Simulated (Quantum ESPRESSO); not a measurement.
# Thickness dependence of 1T-BiTeI, part 5 of 7

What does each added layer of 1T-BiTeI bring in screening, and what does it do to the gap?

Quantum ESPRESSO 7.5; plane-wave DFT, PBE, GBRV ultrasoft pseudopotentials.

So far. Step 7 (Potential by pp.x, 1 layer): The slope in the vacuum is 0.100 eV/Å for an applied 0.10 V/Å, as it should be. Step 8 (Band structure, 1 layer: no field): Along this path the valence top lies between K and Γ and the conduction bottom at Γ.

### 10. Relaxing cell and ions, 2 layers

Level of this step: plane-wave DFT, PBE-D3(BJ), GBRV ultrasoft pseudopotentials (Quantum ESPRESSO 7.5).

System of this step: 1T-BiTeI, 2 layers, AA stacking. The cell holds 6 atoms: 2 I, 2 Bi and 2 Te. Cell: a = 4.377 Å, b = 4.377 Å, c = 26.751 Å, α = 90.0°, β = 90.0°, γ = 120.0°. It derives from BiTeI. Vacuum lies along c.

Input file n2.relax.in:

```
&control
  prefix = 'n2.relax'
  outdir = './out'
  pseudo_dir = './pseudo'
  nstep = 50
  forc_conv_thr = 0.0004
  calculation = 'vc-relax'
  etot_conv_thr = 1e-06
/
&system
  ibrav = 0
  nat = 6
  ntyp = 3
  ecutwfc = 50
  ecutrho = 250
  vdw_corr = 'grimme-d3'
  dftd3_version = 4
  occupations = 'smearing'
  smearing = 'fd'
  degauss = 0.004
/
&electrons
  conv_thr = 1e-09
  mixing_beta = 0.4
  electron_maxstep = 120
  mixing_mode = 'plain'
/
&ions
/
&cell
  cell_dofree = '2Dxy'
  press_conv_thr = 0.3
/
ATOMIC_SPECIES
  I   126.9045  i_pbe_v1.uspp.F.UPF
  Bi  208.9804  bi_pbe_v1.uspp.F.UPF
  Te  127.6000  te_pbe_v1.uspp.F.UPF
CELL_PARAMETERS angstrom
  4.37725000000000 0.00000000000000 0.00000000000000
  -2.18862500000000 3.79080969871543 0.00000000000000
  0.00000000000000 0.00000000000000 26.75129627712579
ATOMIC_POSITIONS crystal
  I   0.666666666667 0.333333333333 0.317741611918
  Bi  0.000000000000 0.000000000000 0.380731552932
  Te  0.333333333333 0.666666666667 0.438320745922
  I   0.666666666667 0.333333333333 0.561679254078
  Bi  0.000000000000 0.000000000000 0.624669195092
  Te  0.333333333333 0.666666666667 0.682258388082
K_POINTS automatic
  6 6 1 0 0 0
```

Launch:

```sh
OMP_NUM_THREADS=1 mpirun -n 4 pw.x -nk 2 -in n2.relax.in > n2.relax.out
```

The log of the run:

```text
[banner, memory and clock lines left out]
Program PWSCF v.7.5 starts

          URL

     Message from routine setup:
     using ibrav=0 with symmetry is DISCOURAGED, use correct ibrav instead

     bravais-lattice index     =            0
     lattice parameter (alat)  =       8.2718  a.u.
     unit-cell volume          =    2995.5375 (a.u.)^3
     number of atoms/cell      =            6
     number of atomic types    =            3
     number of electrons       =        56.00
     number of Kohn-Sham states=           34
     kinetic-energy cutoff     =      50.0000  Ry
     charge density cutoff     =     250.0000  Ry
     scf convergence threshold =      1.0E-09
     mixing beta               =       0.4000
     number of iterations used =            8  plain     mixing
     energy convergence thresh.=      1.0E-06
     force convergence thresh. =      4.0E-04
     press convergence thresh. =      3.0E-01
     Exchange-correlation= SLA  PW   PBE  PBE
                           (   1   4   3   4   0   0   0)
     nstep                     =           50

     celldm(1)=   8.271804  celldm(2)=   0.000000  celldm(3)=   0.000000
     celldm(4)=   0.000000  celldm(5)=   0.000000  celldm(6)=   0.000000

     crystal axes: (cart. coord. in units of alat)
               a(1) = (   1.000000   0.000000   0.000000 )
               a(2) = (  -0.500000   0.866025   0.000000 )
               a(3) = (   0.000000   0.000000   6.111439 )

     reciprocal axes: (cart. coord. in units 2 pi/alat)
               b(1) = (  1.000000  0.577350 -0.000000 )
               b(2) = (  0.000000  1.154701  0.000000 )
               b(3) = (  0.000000 -0.000000  0.163628 )

     PseudoPot. # 1 for I  read from file:
     ./pseudo/i_pbe_v1.uspp.F.UPF
     Pseudo is Ultrasoft + core correction, Zval =  7.0
     Generated by new atomic code, or converted to UPF format
     Using radial grid of  893 points,  6 beta functions with:
                l(1) =   0
                l(2) =   0
                l(3) =   1
                l(4) =   1
                l(5) =   2
                l(6) =   2
     Q(r) pseudized with  8 coefficients,  rinner =    1.500   1.500   1.500
                                                       1.500   1.500

     PseudoPot. # 2 for Bi read from file:
     ./pseudo/bi_pbe_v1.uspp.F.UPF
     Pseudo is Ultrasoft + core correction, Zval = 15.0
     Generated by new atomic code, or converted to UPF format
     Using radial grid of  899 points,  6 beta functions with:
                l(1) =   0
                l(2) =   0
                l(3) =   1
                l(4) =   1
                l(5) =   2
                l(6) =   2
     Q(r) pseudized with  6 coefficients,  rinner =    1.000   1.000   1.000
                                                       1.000   1.000

     PseudoPot. # 3 for Te read from file:
     ./pseudo/te_pbe_v1.uspp.F.UPF
     Pseudo is Ultrasoft + core correction, Zval =  6.0
     Generated by new atomic code, or converted to UPF format
     Using radial grid of  891 points,  5 beta functions with:
                l(1) =   0
                l(2) =   0
                l(3) =   1
                l(4) =   1
                l(5) =   2
     Q(r) pseudized with  6 coefficients,  rinner =    1.800   1.800   1.800
                                                       1.800   1.800

     atomic species   valence    mass     pseudopotential
     I                 7.00   126.90450     I ( 1.00)
     Bi               15.00   208.98040     Bi( 1.00)
     Te                6.00   127.60000     Te( 1.00)

      6 Sym. Ops. (no inversion) found

   Cartesian axes

     site n.     atom                  positions (alat units)
         1        I      tau(   1) = (   0.5000000   0.2886751   1.9418585  )
         2        Bi     tau(   2) = (   0.0000000   0.0000000   2.3268177  )
         3        Te     tau(   3) = (  -0.0000000   0.5773503   2.6787705  )
         4        I      tau(   4) = (   0.5000000   0.2886751   3.4326685  )
         5        Bi     tau(   5) = (   0.0000000   0.0000000   3.8176277  )
         6        Te     tau(   6) = (  -0.0000000   0.5773503   4.1695805  )

     DFT-D3 Dispersion Correction (3-body terms):
       Reference C6 values for interpolation:

         atom   Coordination number   C6
         Te         0.000           851.07
         Te         0.981           850.20
         Te         1.964           837.16
         I          0.000           703.93
         I          0.997           717.00
         Bi         0.000          1235.06
         Bi         0.982          1188.09
         Bi         1.966          1132.10
         Bi         2.950          1067.76

       Values used:

         atom   Coordination number  R0_AB[au]  C6      C8
         I          3.295            3.532    717.00  65856.01
         Bi         6.053            3.890   1067.76 147315.96
         Te         3.286            3.676    837.16  84978.06
         I          3.467            3.532    717.00  65856.01
         Bi         6.047            3.890   1067.76 147315.96
         Te         3.119            3.676    837.16  84978.06

         Molecular C6 ( Ry / a.u.^6 ) =     31222.97

     number of k points=     7  Fermi-Dirac smearing, width (Ry)=  0.0040
                       cart. coord. in units 2pi/alat
        k(    1) = (   0.0000000   0.0000000   0.0000000), wk =   0.0555556
        k(    2) = (   0.0000000   0.1924501   0.0000000), wk =   0.3333333
        k(    3) = (   0.0000000   0.3849002   0.0000000), wk =   0.3333333
        k(    4) = (   0.0000000  -0.5773503   0.0000000), wk =   0.1666667
        k(    5) = (   0.1666667   0.2886751   0.0000000), wk =   0.3333333
        k(    6) = (   0.1666667   0.4811252   0.0000000), wk =   0.6666667
        k(    7) = (   0.3333333   0.5773503   0.0000000), wk =   0.1111111

     Dense  grid:   199779 G-vectors     FFT dimensions: (  45,  45, 256)

     Smooth grid:   143213 G-vectors     FFT dimensions: (  40,  40, 240)

     Check: negative core charge=   -0.000001

     Initial potential from superposition of free atoms

     starting charge      53.9993, renormalised to      56.0000

     negative rho (up, down):  8.583E-02 0.000E+00
     Starting wfcs are   34 randomized atomic wfcs

     per-process dynamical memory:   111.9 Mb

     Self-consistent Calculation

     iteration #  1     ecut=    50.00 Ry     beta= 0.40
     Davidson diagonalization with overlap
     ethr =  1.00E-02,  avg # of iterations =  2.3

     negative rho (up, down):  8.163E-02 0.000E+00

     total energy              =    -554.87667964 Ry
[...]
Davidson diagonalization with overlap
     ethr =  2.11E-09,  avg # of iterations =  2.3

     negative rho (up, down):  8.259E-02 0.000E+00

     total energy              =    -555.14697951 Ry
     estimated scf accuracy    <       0.00000074 Ry

     iteration #  9     ecut=    50.00 Ry     beta= 0.40
     Davidson diagonalization with overlap
     ethr =  1.31E-09,  avg # of iterations =  1.0

     negative rho (up, down):  8.259E-02 0.000E+00

     total energy              =    -555.14697951 Ry
     estimated scf accuracy    <       0.00000017 Ry

     iteration # 10     ecut=    50.00 Ry     beta= 0.40
     Davidson diagonalization with overlap
     ethr =  3.09E-10,  avg # of iterations =  3.4

     negative rho (up, down):  8.259E-02 0.000E+00

     total energy              =    -555.14697955 Ry
     estimated scf accuracy    <          2.4E-09 Ry

     iteration # 11     ecut=    50.00 Ry     beta= 0.40
     Davidson diagonalization with overlap
     ethr =  4.32E-12,  avg # of iterations =  5.6

     negative rho (up, down):  8.259E-02 0.000E+00

     total energy              =    -555.14697955 Ry
     estimated scf accuracy    <          1.6E-09 Ry

     iteration # 12     ecut=    50.00 Ry     beta= 0.40
     Davidson diagonalization with overlap
     ethr =  2.94E-12,  avg # of iterations =  2.0

     negative rho (up, down):  8.259E-02 0.000E+00

     total energy              =    -555.14697955 Ry
     estimated scf accuracy    <          2.4E-10 Ry

     iteration # 13     ecut=    50.00 Ry     beta= 0.40
     Davidson diagonalization with overlap
     ethr =  4.29E-13,  avg # of iterations =  2.0

     negative rho (up, down):  8.259E-02 0.000E+00

     End of self-consistent calculation

          k = 0.0000 0.0000 0.0000 ( 17921 PWs)   bands (ev):

   -22.7179 -22.7179 -22.7116 -22.7065 -22.7065 -22.3778 -22.3778 -22.3766
   -22.3697 -22.3697 -12.9352 -12.5095 -11.5311 -11.0912  -8.3505  -7.9469
    -2.3777  -1.5376  -1.3757  -1.3757  -0.9233  -0.9233  -0.7628  -0.6213
    -0.6213  -0.2660  -0.2660   0.0816   1.4623   1.8298   2.0248   2.0248
     2.4026   2.4026

          k =-0.0000 0.1932 0.0000 ( 17900 PWs)   bands (ev):

   -22.7195 -22.7145 -22.7097 -22.7083 -22.7067 -22.3799 -22.3748 -22.3744
   -22.3712 -22.3695 -12.7502 -12.3173 -11.4041 -10.9834  -8.5185  -8.1633
    -2.8170  -2.2008  -2.1469  -1.7611  -1.6255  -1.4260  -1.3323  -0.7263
    -0.6489  -0.3026  -0.2934   0.1275   1.7859   2.2953   2.3788   2.6064
     2.7692   3.0327

          k =-0.0000 0.3865 0.0000 ( 17882 PWs)   bands (ev):

   -22.7239 -22.7122 -22.7101 -22.7047 -22.7042 -22.3850 -22.3751 -22.3728
   -22.3683 -22.3649 -12.2969 -11.8399 -11.0831 -10.7214  -9.0774  -8.7702
    -3.7516  -3.2802  -2.8330  -2.3084  -2.2000  -1.8954  -1.5853  -1.1571
    -0.9634  -0.7212  -0.4717  -0.3492   2.0294   2.5996   2.7547   2.9385
     3.2303   3.7076

          k = 0.0000-0.5797 0.0000 ( 17878 PWs)   bands (ev):

   -22.7264 -22.7137 -22.7099 -22.7016 -22.7016 -22.3878 -22.3762 -22.3731
   -22.3658 -22.3615 -12.0043 -11.5229 -10.8235 -10.5062  -9.5540  -9.2547
    -4.1564  -3.6503  -3.0100  -2.5268  -2.3423  -2.1183  -1.8531  -1.3212
    -1.0766  -0.9601  -0.5634  -0.4484   2.0245   2.6450   2.7470   2.8210
     3.3594   3.7542

          k = 0.1673 0.2898 0.0000 ( 17915 PWs)   bands (ev):

   -22.7209 -22.7126 -22.7104 -22.7079 -22.7042 -22.3818 -22.3747 -22.3726
   -22.3718 -22.3661 -12.4265 -11.9778 -11.1742 -10.7929  -8.8959  -8.5850
    -3.2697  -3.1579  -2.6699  -2.5834  -2.1854  -1.7498  -1.4006  -1.3370
    -0.9315  -0.4936  -0.3872   0.0029   2.2194   2.4825   2.8326   2.8958
     3.3835   3.4260

          k = 0.1673 0.4831 0.0000 ( 17872 PWs)   bands (ev):

   -22.7229 -22.7122 -22.7115 -22.7051 -22.7016 -22.3846 -22.3751 -22.3736
   -22.3678 -22.3633 -12.0240 -11.5466 -10.7970 -10.4718  -9.5408  -9.2499
    -3.9131  -3.4220  -3.3032  -2.8253  -2.7243  -2.3165  -1.7622  -1.4051
    -1.0999  -0.8245  -0.5681  -0.2599   2.4344   2.6596   2.9535   3.2032
     3.3881   3.7783

          k = 0.3347 0.5797 0.0000 ( 17847 PWs)   bands (ev):

   -22.7192 -22.7157 -22.7073 -22.7073 -22.7030 -22.3815 -22.3783 -22.3681
   -22.3680 -22.3676 -11.8873 -11.4005 -10.4377 -10.0974  -9.9858  -9.7305
    -3.8026  -3.4558  -3.4182  -3.3022  -2.9424  -2.8705  -1.7545  -1.5570
    -1.0080  -0.8952  -0.7336  -0.3179   2.3982   2.9079   3.2874   3.3403
     3.6827   3.9298

     the Fermi energy is     0.8476 ev

!    total energy              =    -555.14697955 Ry
     estimated scf accuracy    <          9.8E-12 Ry
     smearing contrib. (-TS)   =      -0.00000008 Ry
     internal energy E=F+TS    =    -555.14697948 Ry

     The total energy is F=E-TS. E is the sum of the following terms:
     one-electron contribution =   -1742.23454691 Ry
     hartree contribution      =     886.83969704 Ry
     xc contribution           =    -254.85514361 Ry
     ewald contribution        =     555.24464390 Ry
     DFT-D3 Dispersion         =      -0.14162990 Ry

     convergence has been achieved in  13 iterations

     negative rho (up, down):  8.259E-02 0.000E+00

     Forces acting on atoms (cartesian axes, Ry/au):

     atom    1 type  1   force =    -0.00000000    0.00000000   -0.00220241
     atom    2 type  2   force =     0.00000000    0.00000000    0.00545132
     atom    3 type  3   force =    -0.00000000    0.00000000   -0.00628008
     atom    4 type  1   force =     0.00000000    0.00000000    0.00042386
     atom    5 type  2   force =    -0.00000000    0.00000000    0.00723556
     atom    6 type  3   force =     0.00000000    0.00000000   -0.00462824

     Total force =     0.012164     Total SCF correction =     0.000010

     Computing stress (Cartesian axis) and pressure

     negative rho (up, down):  8.259E-02 0.000E+00
          total   stress  (Ry/bohr**3)                   (kbar)     P=       -0.41
  -0.00000563  -0.00000000   0.00000000           -0.83       -0.00        0.00
  -0.00000000  -0.00000563   0.00000000           -0.00       -0.83        0.00
   0.00000000  -0.00000000   0.00000295            0.00       -0.00        0.43

     Energy error            =      2.7E-04 Ry
     Gradient error          =      7.2E-03 Ry/Bohr
     Cell gradient error     =      8.3E-01 kbar

     number of scf cycles    =  19
     number of bfgs steps    =  18

     enthalpy           old  =    -555.1467109648 Ry
     enthalpy           new  =    -555.1469795541 Ry

     CASE: enthalpy          _new < enthalpy          _old

     new trust radius        =       0.0993377206 bohr
     new conv_thr            =       0.0000000002 Ry

     new unit-cell volume =   2961.22486 a.u.^3 (   438.80825 Ang^3 )
     density =      3.50784 g/cm^3

CELL_PARAMETERS (angstrom)
   4.352107969   0.000000000   0.000000000
  -2.176053985   3.769036061   0.000000000
   0.000000000   0.000000000  26.751296277

ATOMIC_POSITIONS (crystal)
I                0.6666666667        0.3333333333        0.3006661285
Bi              -0.0000000000       -0.0000000000        0.3782249701
Te               0.3333333333        0.6666666667        0.4434205223
I                0.6666666667        0.3333333333        0.5541550900
Bi              -0.0000000000       -0.0000000000        0.6318588037
Te               0.3333333333        0.6666666667        0.6970752335

     XML data file
     NEW-OLD atomic charge density approx. for the potential
     New effective cutoffs (rho, wfc):  252.73   50.56

     Check: negative core charge=   -0.000001

     negative rho (up, down):  8.517E-02 0.000E+00

     per-process dynamical memory:   119.8 Mb

     Self-consistent Calculation

     iteration #  1     ecut=    50.00 Ry     beta= 0.40
     Davidson diagonalization with overlap
     ethr =  1.00E-06,  avg # of iterations =  9.0

     negative rho (up, down):  8.514E-02 0.000E+00

     total energy              =    -555.12542002 Ry
     estimated scf accuracy    <       0.04104959 Ry

     iteration #  2     ecut=    50.00 Ry     beta= 0.40
     Davidson diagonalization with overlap
     et
```

It took 21 min on 4 MPI ranks of Arm Neoverse V1, shared host; peak memory 1.2 GiB; 83 min of CPU time.

Relaxation path (22 of 26):

```tsv
step	energy less that of the first step (eV)	largest force (eV/Å)	volume (Å³)
1	0.0000	1.8933	443.89
2	-0.2725	1.5295	448.06
3	-0.4988	1.1649	452.25
5	-0.8254	0.1935	463.81
6	-0.8316	0.1097	464.03
7	-0.8382	0.0431	462.90
8	-0.8474	0.0851	460.16
9	-0.8591	0.1385	455.52
11	-0.8773	0.1589	442.78
12	-0.8788	0.1148	441.79
13	-0.8799	0.0727	441.84
14	-0.8807	0.0816	442.01
15	-0.8817	0.1121	442.08
16	-0.8830	0.1397	441.96
18	-0.8877	0.1832	441.19
19	-0.8913	0.1860	440.33
20	-0.8959	0.1541	438.81
21	-0.8989	0.1087	437.59
22	-0.9003	0.0532	437.29
24	-0.9006	0.0102	437.53
25	-0.9007	0.0091	437.55
26	-0.9006	0.0088	437.55
```

```tsv
cell as run	before	after	change
a (Å)	4.377	4.346	-0.7 %
b (Å)	4.377	4.346	-0.7 %
```

The atoms that moved most (Å, along periodic axes as changes of fractional coordinates times the final cell, across vacuum about the mean position):

```tsv
atom	dx	dy	dz	length
I1	0.000	0.000	-0.500	0.500
Te6	0.000	0.000	0.429	0.429
Bi5	0.000	0.000	0.244	0.244
I4	0.000	0.000	-0.159	0.159
Bi2	0.000	0.000	-0.101	0.101
Te3	0.000	0.000	0.086	0.086
```

 The last row is no step: it is a fresh SCF in the final cell with a new plane-wave basis, +0 meV from the row before.

Numbers from this step:

- free energy: -7553.1687 eV
- Fermi energy: 0.8951 eV

(Continued in part 6 of 7.)

[Logs are printed without paths, hosts, clocks, repeated set-up lines and the standing remarks that a program may print on its own settings, such as how far it seeks lower states.]

[Hosts, paths, dates, database ids (printed as entryN), source tags and the programs' standing remarks are cut or masked in the printed files.]

[Maps of the electrostatic potential energy from the unnamed code leave out the sawtooth potential of an applied field or a dipole correction, so their vacuum need not be flat; planar profiles and work functions include it.]
